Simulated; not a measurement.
## The gap of LaBiS2O (P4/nmm): a ladder of methods and an error budget

Aim: a best estimate of the quasiparticle gap of LaBiS2O (P4/nmm), with each correction and its cost laid out.

Method: density functionals, hybrids, G0W0, plane waves, PAW.

## Step 1: The starting structure

Symmetry: P4/nmm, No. 129, tetragonal system. The conventional cell has a = 4.055 Å, b = 4.055 Å, c = 14.173 Å, α = 90.00°, β = 90.00°, γ = 90.00°. Nearest to La lie 4 O at 2.38 Å and 4 S at 3.21 Å. Nearest to Bi lie 5 S at 2.52 to 2.88 Å. Nearest to S lie 4 Bi at 2.88 Å. S has 1 Bi at 2.52 Å and 4 La at 3.21 Å nearest. Nearest to O lie 4 La at 2.38 Å. Farther neighbours and most contacts between anions are not listed.

The cell and positions are those that the Materials Project relaxed with its own functionals (PBE, PBE+U or r2SCAN), kept fixed. Spin-orbit coupling is left out unless a step names it. The default PAW set here is soft_2. Its files were made with PBE.

## Step 2: LDA bands

Levels along a band path, at the cheap level, show where the edges lie and whether the meshes to come will hold them.

This step: DFT, LDA, plane waves, PAW.

Contents of input.yaml:

```yaml
crystal:
  lattice:
    - [4.055497, 0.0, 0.0]
    - [0.0, 4.055497, 0.0]
    - [0.0, 0.0, 14.173265]
  atoms:
    - { symbol: La, position: [0.5, 0.0, 0.587742] }
    - { symbol: La, position: [0.0, 0.5, 0.412258] }
    - { symbol: Bi, position: [0.0, 0.5, 0.867775] }
    - { symbol: Bi, position: [0.5, 0.0, 0.132225] }
    - { symbol: S, position: [0.5, 0.0, 0.89002] }
    - { symbol: S, position: [0.0, 0.5, 0.10998] }
    - { symbol: S, position: [0.0, 0.5, 0.690201] }
    - { symbol: S, position: [0.5, 0.0, 0.309799] }
    - { symbol: O, position: [0.0, 0.0, 0.5] }
    - { symbol: O, position: [0.5, 0.5, 0.5] }
kpoints:
  mp_grid: { grid: [6, 6, 2] }
  band_path:
    path:
      - [[0.0, 0.0, 0.0], [0.0, 0.5, 0.0], [0.5, 0.5, 0.0], [0.0, 0.0, 0.0], [0.0, 0.0, 0.5], [0.0, 0.5, 0.5], [0.5, 0.5, 0.5], [0.0, 0.0, 0.5]]
      - [[0.0, 0.5, 0.0], [0.0, 0.5, 0.5]]
      - [[0.5, 0.5, 0.0], [0.5, 0.5, 0.5]]
    npoints: 10
hamiltonian:
  xc: lda
scf:
  occupations: { method: fermi_dirac, width: 0.02 }
  n_extra_bands: 7
output:
  eigenvalues: true
```

On the command line:

```bash
dft run input.yaml --threads 16 --pin off --max-ram 82944MiB --backend cuda --events-out ev --progress --plain --runs-dir out --devices 1 --max-vram 78GiB
```

Numbers of over 12 decimals in the logs are rounded to 6 here.

Output:

```text
scf.n_extra_bands = 7 over 44 filled bands (N_el = 88.0): the run solves 51 bands
GPUs: using 1 of 1 available (devices: 1).
Engine: dft, aarch64-unknown-linux-gnu
Pseudopotentials: kind: paw
Pseudopotential: La, paw, valence charge 11, recommended cutoff 420 eV (normal), La.paw
Pseudopotential: Bi, paw, valence charge 15, recommended cutoff 420 eV (normal), Bi.paw
Pseudopotential: S, paw, valence charge 6, recommended cutoff 420 eV (normal), S.paw
Pseudopotential: O, paw, valence charge 6, recommended cutoff 420 eV (normal), O.paw
Functional definition: SPW92
  exchange = slater_x
  correlation = pw_c
device memory: the entry about to start is reckoned to put 3.2 GiB on a device that reports 170.9 GiB free (of which the cap on the GPU budget leaves the run 78.0 GiB)
GPU FFT provider: cuFFT
GPU libraries: cuBLAS 13.8.1, cuFFT 12.4.0, cuSOLVER 12.3.2
GPU matrix products: emulated (plane waves: as basis.precision tells), large ones in fixed point in workspaces of 1.00 GiB
Crystal: 10 atoms, lattice volume = 233.108 Å³
Basis set: ecut = 420 eV, 4575 PW (Γ)
Bands: 51, of which v1, the nominal top of the filled ones, is band 44 counted from 1 (43 counted from 0)
Symmetry: 16 space group operations
Space group: P4/nmm (ITA 129), of the structure as read, at distance tolerance 6.2e-5 Å
k-points: 20 of 72
Non-local potential: La, projectors of the file, l = 0: 3, l = 1: 2, l = 2: 2, l = 3: 3
Non-local potential: Bi, projectors of the file, l = 0: 2, l = 1: 2, l = 2: 2, l = 3: 2
Non-local potential: S, projectors of the file, l = 0: 2, l = 1: 2, l = 2: 2
Non-local potential: O, projectors of the file, l = 0: 2, l = 1: 2, l = 2: 1
PAW form: soft (Blöchl's): semilocal exchange-correlation on the pseudo side does not see the compensation charge
PAW frozen core: La, regenerated for the run's functional, and the local potential with it (the file was generated under x = pbe(κ = 0.804, μ = 0.219515), c = pbe(β = 0.066725))
PAW frozen core: Bi, regenerated for the run's functional, and the local potential with it (the file was generated under x = pbe(κ = 0.804, μ = 0.219515), c = pbe(β = 0.066725))
PAW frozen core: S, regenerated for the run's functional, and the local potential with it (the file was generated under x = pbe(κ = 0.804, μ = 0.219515), c = pbe(β = 0.066725))
PAW frozen core: O, regenerated for the run's functional, and the local potential with it (the file was generated under x = pbe(κ = 0.804, μ = 0.219515), c = pbe(β = 0.066725))
PAW one-centre angular grid: La, 590 points (default); XC on 64 Gauss nodes
PAW one-centre angular grid: Bi, 590 points (default); XC on 64 Gauss nodes
PAW one-centre angular grid: S, 110 points (default); XC on 64 Gauss nodes
PAW one-centre angular grid: O, 110 points (default); XC on 64 Gauss nodes
Initial density: superposition of atomic densities (neutral atoms: chi_scale 0, normalization atom), corrected by the library's trained network
Initial wavefunctions: pseudopotential atomic-orbital guess
GPU buffer pool allocated for 86400 grid points (all kernels)
GPU transforms: local potential and band sums: pruned to the plane-wave sphere, on 27×27×96
Functional: x = slater, c = lda
SCF iter   1: F=—  HF=-40925.444377 eV  |F-HF|=—  |Δ(HF+E_count)|=         —  Δρ=9.46e-3  dr2=2.82e-1  ethr=1.77e-3  ⟨swp⟩=10.4  Hψ=4983  notcnv=0
preconditioner: auto → Resta (q_TF=auto, 2.319 Å⁻¹)  ε∞=4.9  [insulator: Δε(μ)=0.642 eV  Ē_g=9.910 eV  σ=0.020 eV  W_gap=1.00  n_scr=50 (ndim 8)  ℏωp=19.5 eV  f_vac=0.003  D(μ)=0.00/eV (n_scr^D=0)  ε∞_Penn≈4.9]
SCF iter   2: F=—  HF=-40925.398683 eV  |F-HF|=—  |Δ(HF+E_count)|=   4.57e-2  Δρ=4.64e-3  dr2=4.82e-2  ethr=3.21e-4  ⟨swp⟩=4.8  Hψ=2158  notcnv=0
SCF iter   3: F=—  HF=-40925.390249 eV  |F-HF|=—  |Δ(HF+E_count)|=   8.43e-3  Δρ=1.88e-3  dr2=7.15e-3  ethr=5.48e-5  ⟨swp⟩=4.6  Hψ=2226  notcnv=0  defer=1
SCF iter   4: F=—  HF=-40925.388760 eV  |F-HF|=—  |Δ(HF+E_count)|=   1.49e-3  Δρ=5.73e-4  dr2=1.02e-3  ethr=8.12e-6  ⟨swp⟩=4.7  Hψ=1851  notcnv=0  defer=1
SCF iter   5: F=—  HF=-40925.388627 eV  |F-HF|=—  |Δ(HF+E_count)|=   1.33e-4  Δρ=1.61e-4  dr2=8.95e-5  ethr=1.16e-6  ⟨swp⟩=2.0  Hψ=1350  notcnv=0
SCF iter   6: F=—  HF=-40925.388850 eV  |F-HF|=—  |Δ(HF+E_count)|=   2.23e-4  Δρ=4.84e-5  dr2=5.93e-6  ethr=1.02e-7  ⟨swp⟩=2.1  Hψ=1440  notcnv=0
SCF iter   7: F=—  HF=-40925.388851 eV  |F-HF|=—  |Δ(HF+E_count)|=   1.15e-6  Δρ=9.35e-6  dr2=3.39e-7  ethr=6.74e-9  ⟨swp⟩=2.0  Hψ=1891  notcnv=0
SCF iter   8: F=-40925.388851 eV  HF=-40925.388851 eV  |F-HF|=8.08e-9  |Δ(HF+E_count)|=   3.14e-8  Δρ=2.24e-6  dr2=2.12e-8  ethr=1.14e-10  ⟨swp⟩=9.2  Hψ=3827  notcnv=0
SCF 1 converged in 8 iterations: F = -40925.388851 eV  dr2 = 2.12e-8
[...]
device memory: the entry about to start is reckoned to put 10.7 GiB on a device that reports 170.8 GiB free (of which the cap on the GPU budget leaves the run 78.0 GiB)
NSCF: frozen V_eff on 93 k-points, pencils in batches of 32, up to order 228
SCF converged after 8 iterations
Free energy (F): -40925.388851 eV
Harris-Foulkes:  -40925.388851 eV  (|F-HF|=8.08e-9)
Internal energy: -40925.388851 eV  (E = F + TS)
E sigma→0 (E₀):  -40925.388851 eV
Fermi energy:    7.821825 eV
--- Per-component energies (eV) ---
  E_band       = -348.795427
  E_kinetic    = 1760.426322
  E_local      = -5673.884853  (includes V_loc(G=0)·N_el)
  E_nonlocal   = 1549.741140
  E_hartree    = 1973.381342
  E_xc         = -1108.220116
  E_vxc        = -1121.895469  (∫ρ·V_xc dr)
  E_paw        = -33763.847764  (= ΣΔE_a)
  E_vpaw       = -809.957177  (= ΣTr[D̂ρ^β])
  E_aug_tail   = 0.003897  (compensation charges beyond the density's cutoff)
  E_ewald      = -5664.431115
  E_core_change = 1.442296  (= ΣΔE_core)
  E_smearing   = -0.000000  (= −TS)
  E_closure    = 0.000000  (closes the sum)
  Σ components = -40925.388851   (vs F -40925.388851, Δ=0.00e0)
--- Band table (eV; the first three rows and the last of 20) ---
  k-point 0: bands = [... 40 lower, 7.0496, 7.0496, 7.4056, 7.4056, 10.7678, 11.0431, 11.0846, 11.2398, ... 3 higher]
  k-point 1: bands = [... 40 lower, 7.0666, 7.0749, 7.3941, 7.3941, 10.7765, 10.8709, 10.9288, 11.2211, ... 3 higher]
  k-point 2: bands = [... 40 lower, 6.9440, 6.9514, 7.1886, 7.3198, 10.5225, 10.9062, 11.0283, 11.0611, ... 3 higher]
  k-point 19: bands = [... 40 lower, 6.2513, 6.2513, 6.5519, 6.5519, 10.9823, 10.9823, 11.6099, 11.6099, ... 3 higher]
```

Wall time 1.5 s (1 × NVIDIA GB200 (shared by 2 runs) with 16 threads of Arm Neoverse V2, shared host); peak memory 1.1 GiB; 3.2 s of CPU time.

Reading the cycles: dr2 is the Hartree energy of the density residual (eV), the measure of convergence; HF is the Harris–Foulkes estimate of the energy, which meets the free energy F at convergence.

This step gave:

| Item | Value |
| --- | --- |
| filled bands | 44 |
| gap | 0.8266 eV |
| valence top at | Γ |
| conduction bottom at | X |
| least direct gap | 0.8286 eV |

The gap is indirect, with the least direct gap 0.002 eV higher.

Electronic bands along the path, in eV, zero at the top of the highest nominally filled band:

```csv
point,band 41,band 42,band 43,band 44,band 45,band 46,band 47,band 48
Γ,-0.36,-0.36,0.00,0.00,3.36,3.64,3.68,3.83
halfway,-0.54,-0.50,-0.30,-0.20,2.39,2.87,2.87,3.13
X,-0.66,-0.66,0.00,0.00,0.83,0.83,1.45,1.45
halfway,-0.98,-0.98,-0.69,-0.69,3.05,3.05,3.45,3.45
M,-1.15,-1.15,-0.76,-0.76,3.61,3.61,4.17,4.17
halfway,-0.83,-0.52,-0.44,-0.25,1.62,1.78,3.34,3.60
Γ,-0.36,-0.36,0.00,0.00,3.36,3.64,3.68,3.83
halfway,-0.35,-0.35,-0.01,-0.01,3.37,3.54,3.61,3.82
Z,-0.34,-0.33,-0.01,-0.01,3.37,3.47,3.52,3.82
halfway,-0.53,-0.53,-0.48,-0.20,2.49,2.84,2.84,3.16
R,-0.68,-0.68,-0.01,-0.01,0.83,0.83,1.45,1.45
halfway,-0.92,-0.92,-0.63,-0.63,2.96,2.96,3.48,3.48
A,-1.15,-1.15,-0.85,-0.85,3.58,3.58,4.20,4.20
halfway,-0.70,-0.54,-0.49,-0.43,1.61,1.82,3.42,3.44
Z,-0.34,-0.33,-0.01,-0.01,3.37,3.47,3.52,3.82
jump to X,-0.66,-0.66,0.00,0.00,0.83,0.83,1.45,1.45
halfway,-0.67,-0.67,-0.01,-0.01,0.83,0.83,1.45,1.45
R,-0.68,-0.68,-0.01,-0.01,0.83,0.83,1.45,1.45
jump to M,-1.15,-1.15,-0.76,-0.76,3.61,3.61,4.17,4.17
halfway,-1.15,-1.15,-0.81,-0.81,3.59,3.59,4.18,4.18
A,-1.15,-1.15,-0.85,-0.85,3.58,3.58,4.20,4.20
```

## Step 3: LDA+SOC

The many-body steps leave out spin-orbit coupling, so its effect is taken from a two-component run, with twice the bands.

This step: DFT, LDA with spin-orbit coupling, plane waves, PAW.

input.yaml, the sections that differ from step 2:

```yaml
kpoints:
  mp_grid: { grid: [6, 6, 2] }
  band_path:
    path:
      - [0.0, 0.0, 0.0]
      - [0.0, 0.5, 0.0]
      - [0.5, 0.5, 0.0]
      - [0.0, 0.0, 0.5]
      - [0.0, 0.5, 0.5]
      - [0.5, 0.5, 0.5]
    npoints: 1
scf:
  occupations: { method: fermi_dirac, width: 0.02 }
  n_extra_bands: 14
magnetization:
  noncollinear: true
  spin_orbit: true
# crystal, hamiltonian, output: as in step 2
```

Output:

```text
[...]
GPUs: using 1 of 1 available (devices: 1).
[...]
non-collinear run that drives no moment, with spin-orbit: no starting moment large enough to seed its density (crystal.atoms[].spin), no starting occupations that ask for one, no magnetisation constraint and no magnetic field, so the semilocal B_xc is pinned to zero
concurrent solve slots: 10 of 16 are kept, ahead of what memory takes: no pass of the eigensolver takes more rounds on 10
[...]
SCF 1 converged in 10 iterations: F = -41014.981808 eV  dr2 = 1.59e-8
[...]
SCF converged after 10 iterations
[...]
E sigma→0 (E₀):  -41014.981808 eV
Entropy (-TS):   -0.000001 eV (-0.000 meV/atom)
Fermi energy:    7.628432 eV
[...]
--- Band table (eV; the first three rows and the last of 20) ---
[...]
```

Wall time 1.9 s (1 × NVIDIA GB200 (shared by 2 runs) with 16 threads); peak memory 1.4 GiB.

Numbers from this step:

| Quantity | Value |
| --- | --- |
| gap | 0.4799 eV |
| valence top at | X |
| conduction bottom at | X |
| least direct gap | 0.4799 eV |

The gap stands −0.35 eV against LDA, and the valence top moves to (0.000, 0.500, 0.000).

## Step 4: HSE06

HSE06 mixes in a quarter of exact exchange at short range. Exchange couples all pairs of k points, which makes a full band path dear, so levels are read on the mesh and at chosen points.

This step: DFT, HSE06, plane waves, PAW.

Changes to input.yaml since step 3:

```diff
@@ -17,3 +17,3 @@
 kpoints:
-  mp_grid: { grid: [6, 6, 2] }
+  mp_grid: { grid: [4, 4, 2] }
   band_path:
@@ -28,9 +28,6 @@
 hamiltonian:
-  xc: lda
+  xc: hse06
 scf:
-  occupations: { method: fermi_dirac, width: 0.02 }
-  n_extra_bands: 14
-magnetization:
-  noncollinear: true
-  spin_orbit: true
+  occupations: { method: fixed }
+  n_extra_bands: 7
 output:
```

Output:

```text
[...]
GPUs: using 1 of 1 available (devices: 1).
[...]
davidson cushion auto → on  (no smearing: the cushion is to keep the highest requested band from converging to the state above it; pin scf.eigensolver.cushion to override)
[...]
Crystal: 10 atoms, lattice volume = 233.108 Å³
Basis set: ecut = 420 eV, 4575 PW (Γ)
Bands: 51, of which v1, the nominal top of the filled ones, is band 44 counted from 1 (43 counted from 0)
[...]
Fermi energy:    7.355147 eV
[...]
--- Band table (eV; the first three rows and the last of 12) ---
  k-point 0: bands = [... 40 lower, 6.6168, 6.6168, 6.9866, 6.9866, 11.8601, 11.8841, 11.9119, 12.6948, ... 3 higher]
  k-point 1: bands = [... 40 lower, 6.6382, 6.7538, 6.9721, 6.9721, 11.7029, 11.7290, 11.9295, 12.3864, ... 3 higher]
  k-point 2: bands = [... 40 lower, 6.4401, 6.4578, 6.7958, 6.8001, 10.4246, 10.8846, 10.9210, 11.1838, ... 3 higher]
  k-point 11: bands = [... 40 lower, 5.7198, 5.7198, 6.1393, 6.1393, 11.8260, 11.8260, 12.6227, 12.6227, ... 3 higher]
[key lines of the parts left out:]
Free energy (F): -42067.341164 eV
```

Wall time 11 s (1 × NVIDIA GB200 (shared by 2 runs) with 16 threads); peak memory 2 GiB; 61 s of CPU time.

This step gave:

- gap: 1.351 eV
- valence top at: X
- conduction bottom at: X
- least direct gap: 1.351 eV

The gap stands +0.52 eV against LDA, and the valence top moves to (0.000, 0.500, 0.000).

## Step 5: HSE06+SOC

This step: DFT, HSE06 with spin-orbit coupling, plane waves, PAW.

Changes to input.yaml since step 4:

```diff
@@ -30,4 +30,7 @@
 scf:
-  occupations: { method: fixed }
-  n_extra_bands: 7
+  occupations: { method: fermi_dirac, width: 0.02 }
+  n_extra_bands: 14
+magnetization:
+  noncollinear: true
+  spin_orbit: true
 output:
```

Output:

```text
[...]
GPUs: using 1 of 1 available (devices: 1).
[...]
Crystal: 10 atoms, lattice volume = 233.108 Å³
Basis set: ecut = 420 eV, 4575 PW (Γ)
Bands: 102, of which v1, the nominal top of the filled ones, is band 88 counted from 1 (87 counted from 0)
Symmetry: 16 space group operations + 16 with time reversal
[...]
k-points: 12 of 32
Projection manifold: j_resolved (fully-relativistic pseudo-atomic orbitals)
[...]
SCF iter   2: F=—  HF=-42144.039825 eV  |F-HF|=—  |Δ(HF+E_count)|=   1.54e-1  Δρ=2.71e-2  dr2=1.65e1  dr2_m=0.00e0 (ungated)  ethr=1.12e-2  |M|=0.00e0 ∫|m|=0.00e0 μB  |m|>n=0.0e0 m-floor=0.0e0 τ_xc=0.0e0  β_m=0.23  ⟨swp⟩=8.8  Hψ=4232  notcnv=0  defer=65
[...]
hybrid outer 1: dexx = +5.041e-2 eV, tail = 1.85e-4 eV
[...]
SCF 3 converged in 6 iterations: F = -42088.535666 eV  dr2 = 3.35e-9
[...]
Fermi energy:    7.813518 eV
[...]
--- Band table (eV; the first three rows and the last of 12) ---
[...]
```

Elapsed: 41 s, on 1 × NVIDIA GB200 (shared by 2 runs) with 16 threads; peak memory 3.8 GiB; 5.8 min of CPU time.

Numbers from this step:

| Quantity | Value |
| --- | --- |
| gap | 0.8688 eV |
| valence top at | X |
| conduction bottom at | X |
| least direct gap | 0.8688 eV |

The gap stands −0.48 eV against HSE06.

## Step 6: G0W0, 6×6×2 mesh, 695 empty bands, screening to 120 eV, hard PAW files

G0W0 replaces the xc potential by the self-energy, built once from these orbitals. Only a window of levels is corrected, while the sums run over the empty bands that the input names. This step takes hard PAW files.

This step: G0W0 on LDA, plane waves, PAW.

Changes to input.yaml since step 5:

```diff
@@ -17,21 +17,13 @@
 kpoints:
-  mp_grid: { grid: [4, 4, 2] }
-  band_path:
-    path:
-      - [0.0, 0.0, 0.0]
-      - [0.0, 0.5, 0.0]
-      - [0.5, 0.5, 0.0]
-      - [0.0, 0.0, 0.5]
-      - [0.0, 0.5, 0.5]
-      - [0.5, 0.5, 0.5]
-    npoints: 1
+  mp_grid: { grid: [6, 6, 2] }
 hamiltonian:
-  xc: hse06
+  xc: lda
+  pseudopotentials: { kind: paw, source: dft }
 scf:
-  occupations: { method: fermi_dirac, width: 0.02 }
-  n_extra_bands: 14
-magnetization:
-  noncollinear: true
-  spin_orbit: true
-output:
-  eigenvalues: true
+  occupations: { method: fixed }
+gw:
+  n_empty_bands: 695
+  ecut_chi: 120.0
+  qp_bands: [v3, c3]
+  qp_kpoints: band_edges
+  screening: { model: contour_deformation }
```

Output:

```text
GPUs: using 1 of 1 available (devices: 1).
[...]
Crystal: 10 atoms, lattice volume = 233.108 Å³
Basis set: ecut = 930 eV, 15035 PW (Γ)
Bands: 63, of which v1, the nominal top of the filled ones, is band 52 counted from 1 (51 counted from 0)
Symmetry: 16 space group operations
[...]
k-points: 20 of 72
[...]
6    54      8.6968   -10.5320    -3.0027   -13.8201  0.7568     8.9845     8.9821  root
[...]
18    51      7.1042   -18.3025     2.5308   -15.4617  0.7046     6.7899     6.7941  root
    18    52      7.1042   -18.3025     2.5308   -15.4617  0.7046     6.7899     6.7941  root
    18    53     11.4832   -10.7577    -4.7981   -16.5255  0.7369    12.4686    12.4530  root
    18    54     11.4832   -10.7577    -4.7981   -16.5255  0.7369    12.4686    12.4530  root
    18    55     12.0572   -16.1441    -8.4392   -27.5098  0.7002    15.1716    14.9837  root ?
[key lines of the parts left out:]
SCF converged after 10 iterations
```

Wall time 79 s (1 × NVIDIA GB200 (shared by 2 runs) with 16 threads); peak memory 7.7 GiB; 3.5 min of CPU time.

Numbers from this step:

```
bands summed                                 : 747
RPA ε∞ on this mesh (eigenvalues)            : 7.389, 19.45, 19.45
plane waves in the screening matrix          : 701
G0W0 gap on the mesh                         : 1.192 eV
k of the valence top                         : 0, -0.5, 0
k of the conduction bottom                   : 0, -0.5, 0
starting gap on the mesh                     : 0.8295 eV
least direct G0W0 gap on the computed points : 1.192 eV
```

The gap on the mesh goes from 0.83 eV to 1.19 eV, a correction of +0.36 eV. Between the two edge states, bare exchange in place of the xc potential would open the gap by 4.15 eV, and correlation takes back 3.79 eV.

[end of part 1 of 2]

[Paths, hosts, dates, memory and timing lines, banners, echoed tables and standing remarks are left out of the program output.]

[Logs are printed without paths, hosts, clocks, repeated set-up lines and the standing remarks that a program may print on its own settings, such as how far it seeks lower states.]

[Runs of the session that timed out or met a known fault of the program may be left out.]

[Cells called generated may have been cut or substituted from an entry of the Crystallography Open Database or the Materials Project.]

[Hosts, paths, dates, database ids (printed as entryN), source tags and the programs' standing remarks are cut or masked in the printed files.]
